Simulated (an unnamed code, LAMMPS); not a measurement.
# Ionic liquid triethylsulfonium Cl- with Li salt at 300 K (71 atoms): cost and accuracy of settings, part 3 of 3

Aim: see how far forces, energy, pressure and gap of ionic liquid triethylsulfonium Cl- with Li salt at 300 K (71 atoms) move when the settings change, and what each change costs. A setting counts as converged where the r.m.s. difference of forces stays under 1 % of the r.m.s. force.

unnamed code; Kohn-Sham DFT, PBE+D4, PAW (set soft_2), plane waves.

The cell: 18 C, 3 S, 45 H, 4 Cl and 1 Li. The network of contacts between molecules at the start is that of the classical potential that made the cell. The density was typed from a rule of thumb and may lie off the real one at this temperature. The Brillouin zone is sampled at Γ only, in a cell whose shortest periodic width is 9 Å.

So far. Step 7 (Cutoff 300 eV): Forces differ from the reference by 53 meV/Å r.m.s., 5.5 % of their size, far over a tolerance of 1 %; the energy by +53 meV/atom and the pressure by +0.39 GPa. The setting is coarser than the default on purpose. Step 8 (Another try, on a changed input): The fault in the input: an unknown functional (hamiltonian.xc = "pbe96"). The fix is to type the functional by a name that the program lists.

## 10. The reference in detail

The comparisons rest on this run, so its electronic structure is set out here.

Neighbours are counted within 1.34 Å (H-C), 1.85 Å (C-C), 2.21 Å (C-S), 2.77 Å (Cl-Li).

Length of the force by element and coordination:

| element | coordination | atoms | mean length of the force (eV/Å) | spread | least | most |
| --- | --- | --- | --- | --- | --- | --- |
| C | all | 18 | 1.99 | 1.04 | 0.650 | 4.30 |
| Cl | all | 4 | 0.304 | 0.163 | 0.140 | 0.569 |
| Cl | 0 | 1 | 0.293 | 0 | 0.293 | 0.293 |
| Cl | 1 | 3 | 0.308 | 0.188 | 0.140 | 0.569 |
| H | all | 45 | 1.21 | 0.832 | 0.236 | 3.41 |
| Li | all | 1 | 0.431 | 0 | 0.431 | 0.431 |
| S | all | 3 | 2.02 | 0.0411 | 1.97 | 2.07 |

Löwdin charges by element and coordination (they lack the spilled electrons, 0.030 e an atom on average):

| element | coordination | atoms | mean charge (e) | spread | least | most |
| --- | --- | --- | --- | --- | --- | --- |
| C | all | 18 | -0.396 | 0.0589 | -0.484 | -0.320 |
| Cl | all | 4 | -0.762 | 0.0242 | -0.802 | -0.736 |
| Cl | 0 | 1 | -0.802 | 0 | -0.802 | -0.802 |
| Cl | 1 | 3 | -0.749 | 0.0093 | -0.758 | -0.736 |
| H | all | 45 | 0.206 | 0.0195 | 0.153 | 0.253 |
| Li | all | 1 | 0.7 | 0 | 0.7 | 0.7 |
| S | all | 3 | 0.778 | 0.0081 | 0.772 | 0.790 |

Density of states as counts of states in windows of 1 eV (from the Fermi level), total and the larger projections:

| from (eV) | to (eV) | total | C p | H s | Cl p | S p |
| --- | --- | --- | --- | --- | --- | --- |
| -10 | -9 | 0.1 | 0.0 | 0.0 | 0.0 | 0.0 |
| -9 | -8 | 0.2 | 0.1 | 0.0 | 0.0 | 0.0 |
| -8 | -7 | 19.3 | 11.7 | 4.2 | 0.0 | 2.5 |
| -7 | -6 | 8.6 | 5.7 | 2.2 | 0.0 | 0.5 |
| -6 | -5 | 17.0 | 11.4 | 4.2 | 0.0 | 0.6 |
| -5 | -4 | 24.7 | 14.3 | 7.2 | 0.0 | 2.6 |
| -4 | -3 | 20.2 | 10.3 | 6.8 | 0.1 | 2.7 |
| -3 | -2 | 0.0 | 0.0 | 0.0 | 0.0 | 0.0 |
| -2 | -1 | 7.5 | 0.1 | 0.0 | 7.1 | 0.0 |
| -1 | 0 | 14.7 | 0.1 | 0.1 | 14.2 | 0.0 |
| 0 | 1 | 1.8 | 0.0 | 0.0 | 1.8 | 0.0 |
| 1 | 2 | 0.0 | 0.0 | 0.0 | 0.0 | 0.0 |
| 2 | 3 | 4.1 | 1.3 | 0.3 | 0.0 | 1.5 |
| 3 | 4 | 7.9 | 2.3 | 0.5 | 0.1 | 2.9 |
| 4 | 5 | 7.1 | 1.6 | 2.1 | 0.1 | 0.4 |

The curve was stored every 0.10 eV, coarse against its broadening of 0.08 eV, so these counts are rough.

With fixed occupations the program's Fermi level is the highest filled level; weight inside the gap is the broadening of levels at its edges.

Between -26 and -10 eV lie 50 more states.

The levels nearest the highest filled one (over half full), pooled over k-points and spins:

| level less the highest filled one (eV) | occupation |
| --- | --- |
| -0.571 | 2 |
| -0.461 | 2 |
| -0.315 | 2 |
| -0.135 | 2 |
| -0.0936 | 2 |
| 0 | 2 |
| 2.54 | 0 |
| 2.86 | 0 |
| 3.04 | 0 |
| 3.12 | 0 |
| 3.17 | 0 |
| 3.45 | 0 |

Electrostatic potential energy in the ab plane at fractional z = 0.515, with atoms of S and C and H and Cl within 0.2 Å of it. With pseudopotentials it is smooth inside the atoms' cores, unlike the true potential.

Values in eV, 13 rows by 16 columns, each cell a mean:
```
  2   1   1   1   2  -2 -20 -22  -2   3   6   7   7   7   6   4
-18  -8   2   4   3  -4 -23 -27 -23 -15   4   6   6   6   5  -2
 -3  -1   3   4   3 -13  -8   2   2   3   5   6   6   6   5   2
  5   5   4   4   5   4   5   6   6   6   6   6   7   7   7   6
  7   6   5   5   5   5   6   6   6   6   7   7   7   4   4   6
  7   7   6   5   4   4   5   6   6   6   7   7   0 -27 -30  -4
  6   6   5   3  -4  -3   3   5   5   6   7   7  -5 -37 -39 -11
  6   5   4  -6 -37 -33 -12   0   5   6   6   7   5  -4  -6   4
  5   4   2  -3 -20 -16 -18  -3   4   6   6   7   7   7   6   6
  4   3  -1  -4  -1   2   3   3   4   6   7   7   7   7   6   5
  4  -1 -20 -30 -16   0   1 -11   1   5   7   6   4   5   6   6
  4  -4 -34 -35 -30 -12 -17 -22  -1   5   6   3  -1   3   6   6
  4   0 -12 -21 -11 -22 -35  -7   3   6   7   6   5   6   6   5
```
Columns run along a (9.1 Å; values clipped at the 3rd and 97th percentile), rows up along b (9.1 Å). Atoms in or near the plane, at fractional coordinates: S at (0.20, 0.11), C at (0.30, 0.40), H at (0.41, 0.37), H at (0.46, 0.13), H at (0.36, 0.82), H at (0.55, 0.87), Cl at (0.87, 0.51).

Valence density in the ab plane at fractional z = 0.515, with atoms of S and C and H and Cl within 0.2 Å of it. It is the smooth field of the valence electrons, not physical close to the nuclei.

Values in e/Å³, 13 rows by 16 columns, each cell a mean:
```
0.3 0.3 0.2 0.1 0.1 0.5 1.3 1.2 0.5 0.2 0.0 0.0 0.0 0.0 0.0 0.1
1.4 0.8 0.2 0.1 0.1 0.6 1.4 1.3 1.4 0.6 0.1 0.0 0.0 0.0 0.1 0.5
0.6 0.5 0.2 0.1 0.1 0.6 0.7 0.3 0.2 0.1 0.0 0.0 0.0 0.0 0.0 0.2
0.1 0.1 0.1 0.0 0.0 0.1 0.1 0.0 0.0 0.0 0.0 0.0 0.0 0.0 0.0 0.0
0.0 0.0 0.0 0.0 0.0 0.0 0.0 0.0 0.0 0.0 0.0 0.0 0.1 0.3 0.3 0.1
0.1 0.0 0.0 0.0 0.1 0.1 0.0 0.0 0.0 0.0 0.0 0.1 0.5 1.3 1.4 0.7
0.1 0.0 0.0 0.2 0.6 0.5 0.2 0.0 0.0 0.0 0.0 0.1 0.7 1.4 1.3 0.9
0.1 0.0 0.1 0.6 1.6 1.6 1.0 0.2 0.0 0.0 0.0 0.0 0.2 0.7 0.7 0.3
0.0 0.1 0.2 0.5 1.0 1.1 1.0 0.3 0.0 0.0 0.0 0.0 0.0 0.1 0.1 0.0
0.0 0.1 0.3 0.5 0.4 0.2 0.1 0.1 0.0 0.0 0.0 0.0 0.1 0.1 0.0 0.0
0.0 0.2 0.7 1.0 0.6 0.2 0.3 0.5 0.1 0.0 0.1 0.2 0.3 0.2 0.1 0.0
0.1 0.3 0.9 0.6 1.1 0.9 1.1 1.2 0.2 0.0 0.1 0.4 0.6 0.4 0.1 0.0
0.1 0.3 0.6 0.7 0.7 1.0 1.5 0.7 0.1 0.0 0.1 0.2 0.3 0.2 0.1 0.0
```
Columns run along a (9.1 Å), rows up along b (9.1 Å). Atoms in or near the plane, at fractional coordinates: S at (0.20, 0.11), C at (0.30, 0.40), H at (0.41, 0.37), H at (0.46, 0.13), H at (0.36, 0.82), H at (0.55, 0.87), Cl at (0.87, 0.51).

Mean Löwdin charges: C -0.40, Cl -0.76, H +0.21, Li +0.70, S +0.78 e (they miss 1.3 % of the electrons, so they add up to more than the cell's charge).

## 11. Distances and neighbours

Bonds and neighbours are counted at the geometry of the runs.

Density 1.11 g/cm³, 10.71 Å³ an atom.

g(r), total and by pair (bins of 0.2 Å):

| r (Å) | total | H-H | H-C | H-Cl | H-S | H-Li | C-C |
| --- | --- | --- | --- | --- | --- | --- | --- |
| 1.00 | 2.69 | 0.00 | 8.35 | 0.00 | 0.00 | 0.00 | 0.00 |
| 1.20 | 1.89 | 0.00 | 5.90 | 0.00 | 0.00 | 0.00 | 0.00 |
| 1.40 | 0.17 | 0.00 | 0.00 | 0.00 | 0.00 | 0.00 | 2.58 |
| 1.60 | 0.66 | 0.86 | 0.00 | 0.00 | 0.00 | 0.00 | 4.82 |
| 1.80 | 1.38 | 2.61 | 0.00 | 0.00 | 0.00 | 0.00 | 0.00 |
| 2.00 | 0.31 | 0.14 | 0.80 | 0.00 | 0.00 | 0.00 | 0.00 |
| 2.20 | 1.36 | 1.09 | 2.86 | 0.00 | 0.00 | 0.00 | 0.00 |
| 2.40 | 0.98 | 1.40 | 0.00 | 0.00 | 6.58 | 0.00 | 0.00 |
| 2.60 | 0.90 | 1.56 | 0.43 | 0.00 | 0.69 | 1.05 | 0.79 |
| 2.80 | 1.01 | 0.80 | 1.29 | 0.42 | 0.89 | 0.00 | 1.47 |
| 3.00 | 1.15 | 1.13 | 1.09 | 2.43 | 3.27 | 0.00 | 0.00 |
| 3.20 | 0.69 | 0.65 | 0.62 | 2.13 | 0.88 | 0.62 | 0.38 |
| 3.40 | 0.87 | 0.72 | 0.77 | 2.02 | 0.79 | 1.73 | 1.29 |
| 3.60 | 1.03 | 0.90 | 1.29 | 1.17 | 0.86 | 1.05 | 0.43 |
| 3.80 | 0.90 | 0.89 | 0.80 | 0.71 | 1.10 | 0.45 | 0.91 |
| 4.00 | 1.07 | 0.98 | 0.89 | 0.94 | 0.56 | 2.11 | 2.20 |
| 4.20 | 1.00 | 0.93 | 1.10 | 1.04 | 0.51 | 0.39 | 1.17 |
| 4.40 | 1.00 | 0.93 | 1.01 | 1.30 | 1.28 | 1.39 | 0.77 |

Bonds by pair of elements; cutoffs follow the first minimum of g(r), held within bounds set by covalent radii, and pairs that aren't listed don't count as bonded:

| pair A-B | cutoff (Å) | bonds | mean length (Å) | spread (Å) | shortest (Å) | B about A | A about B |
| --- | --- | --- | --- | --- | --- | --- | --- |
| H-C | 1.34 | 45 | 1.09 | 0.038 | 1.01 | 1 | 2.5 |
| C-C | 1.85 | 9 | 1.51 | 0.022 | 1.48 | 1 | 1 |
| C-S | 2.21 | 9 | 1.83 | 0.034 | 1.77 | 0.5 | 3 |
| Cl-Li | 2.77 | 3 | 2.36 | 0.018 | 2.34 | 0.75 | 3 |

How many atoms have how many bonded neighbours:

| element | mean | 0 | 1 | 3 | 4 |
| --- | --- | --- | --- | --- | --- |
| C | 4 | 0 | 0 | 0 | 18 |
| Cl | 0.75 | 1 | 3 | 0 | 0 |
| H | 1 | 0 | 45 | 0 | 0 |
| Li | 3 | 0 | 0 | 1 | 0 |
| S | 3 | 0 | 0 | 3 | 0 |

Bond angles, per cent of each kind in bins of 5°:

| angle (°) | C-C-H | H-C-H | H-C-S |
| --- | --- | --- | --- |
| 95–100 | 2.2 | 2.8 | 0.0 |
| 100–105 | 4.4 | 22.2 | 22.2 |
| 105–110 | 35.6 | 38.9 | 38.9 |
| 110–115 | 42.2 | 36.1 | 33.3 |
| 115–120 | 15.6 | 0.0 | 5.6 |

Bond angles (no mean is given where the spread exceeds 20°):

| angle | count | mean (°) | spread (°) |
| --- | --- | --- | --- |
| C-C-H | 45 | 110 | 4.1 |
| H-C-H | 36 | 108 | 3.8 |
| H-C-S | 18 | 109 | 3.5 |
| C-C-S | 9 | 110 | 3.2 |
| C-S-C | 9 | 96.2 | 2.3 |

Bond length by coordination (bonds to H left out):

| element | coordination | atoms | mean bond length (Å) |
| --- | --- | --- | --- |
| Cl | 1 | 3 | 2.36 |

By these cutoffs all C atoms have 4, 75 % of Cl atoms have 1, all H atoms have 1 and all Li atoms have 3 bonded neighbours. The C-C-H angle averages 110° with a spread of 4°.

A closer look about C6, which bears the longest force: 8 atoms, nearest first, numbered in the order of the input, with positions taken from that point.

| atom | x | y | z | distance (Å) | bonds | Löwdin charge (e) | Fx | Fy | Fz (eV/Å) |
| --- | --- | --- | --- | --- | --- | --- | --- | --- | --- |
| C6 | 0.00 | 0.00 | 0.00 | 0.00 | 4 | -0.36 | 2.06 | 0.69 | 3.71 |
| H19 | 0.06 | -0.08 | -1.01 | 1.01 | 1 | 0.22 | -0.31 | -0.59 | -3.34 |
| H18 | 0.74 | 0.82 | 0.26 | 1.13 | 1 | 0.21 | -0.64 | -0.47 | 0.10 |
| C7 | 0.48 | -1.27 | 0.73 | 1.54 | 4 | -0.43 | 0.06 | 0.79 | -0.01 |
| S3 | -1.64 | 0.63 | 0.46 | 1.81 | 3 | 0.79 | -0.38 | -0.50 | -1.91 |
| H20 | 0.41 | -1.08 | 1.80 | 2.14 | 1 | 0.17 | 0.68 | 0.03 | 0.16 |
| H21 | -0.22 | -2.06 | 0.57 | 2.15 | 1 | 0.20 | -0.38 | -0.95 | -0.54 |
| H22 | 1.51 | -1.57 | 0.37 | 2.21 | 1 | 0.23 | -1.07 | 0.42 | 0.54 |

The column of bonds counts only the pairs H-C within 1.34 Å, C-C within 1.85 Å, C-S within 2.21 Å, Cl-Li within 2.77 Å; other neighbours, such as metal atoms beside each other in a compound, aren't counted, and periodic images can show an atom twice.

## 12. Results

```yaml
free_energy_per_atom: -175.7300 eV/atom
pressure: 1.338 GPa
r_m_s_force_component: 0.9689 eV/Å
spacing_of_highest_filled_and_lowest_empty_level: 2.543 eV
wall_time_of_the_5_dft_runs: 1.8 min
```

What this shows: No finished run tests a higher cutoff or a denser k-mesh on its own, so convergence there is open. Of the numerical variants, support functions medium (0.63 %) and support functions low (0.64 %) stay within 1 % of the reference; cutoff 300 eV (5.5 %) lies over 1 %. At 71 atoms the fastest of the runs at a preset level, support functions low, takes roughly 7.5 times the time of plane waves (whose run also made extra analyses, so the like-for-like ratio is larger), in 11 SCF cycles against 8. Differences between support functions and plane waves include what basis error the plane-wave run still has.

In the run with charge -1 (smearing 0.025 eV, spin polarised): the cell holds a total moment of 0.997 μB. In the reference run: the highest filled and lowest empty levels differ by 2.54 eV (at Γ alone); a semilocal functional tends to put such gaps too low. In a disordered cell it changes from sample to sample and from frame to frame. Counting bonds as in the table, all C atoms have 4, 75 % of Cl atoms have 1, all H atoms have 1 and all Li atoms have 3 bonded neighbours.

**Limits.** In the spin-polarised runs the search for a state of lower energy was switched off. The force components of 0.97 eV/Å r.m.s. hold both thermal displacement and the mismatch between the potential that made the cell and DFT, above all in bond lengths inside molecules. The pressure of a single frame lacks the kinetic term. Charged cells carry a uniform neutralising background, with no correction for images.

Measured cost of this study's runs, whether or not they are used above (LiH45C18S3Cl4, 71 atoms), on shared hosts:

| program | run | level | charge | k-mesh | cutoff | hardware | wall time |
| --- | --- | --- | --- | --- | --- | --- | --- |
| unnamed code | SCF and DOS | PBE+D4 | 0 | 1×1×1 | 420 eV | 4 threads of Arm Neoverse V2 | 5.5 s |
| unnamed code | SCF and DOS | PBE+D4, low-accuracy support functions | 0 | 1×1×1 | 420 eV | 4 threads of Arm Neoverse V2 | 41 s |
| unnamed code | SCF and DOS | PBE+D4, spin-polarised | -1 | 1×1×1 | 420 eV | 4 threads of Arm Neoverse V2 | 13 s |
| unnamed code | SCF and DOS | PBE+D4, medium-accuracy support functions | 0 | 1×1×1 | 420 eV | 4 threads of Arm Neoverse V2 | 46 s |
| unnamed code | SCF and DOS (altered settings) | PBE+D4 | 0 | 1×1×1 | 300 eV | 4 threads of Arm Neoverse V2 | 3.8 s |

[Logs are printed without paths, hosts, clocks, repeated set-up lines and the standing remarks that a program may print on its own settings, such as how far it seeks lower states.]

[Hosts, paths, dates, database ids (printed as entryN), source tags and the programs' standing remarks are cut or masked in the printed files.]
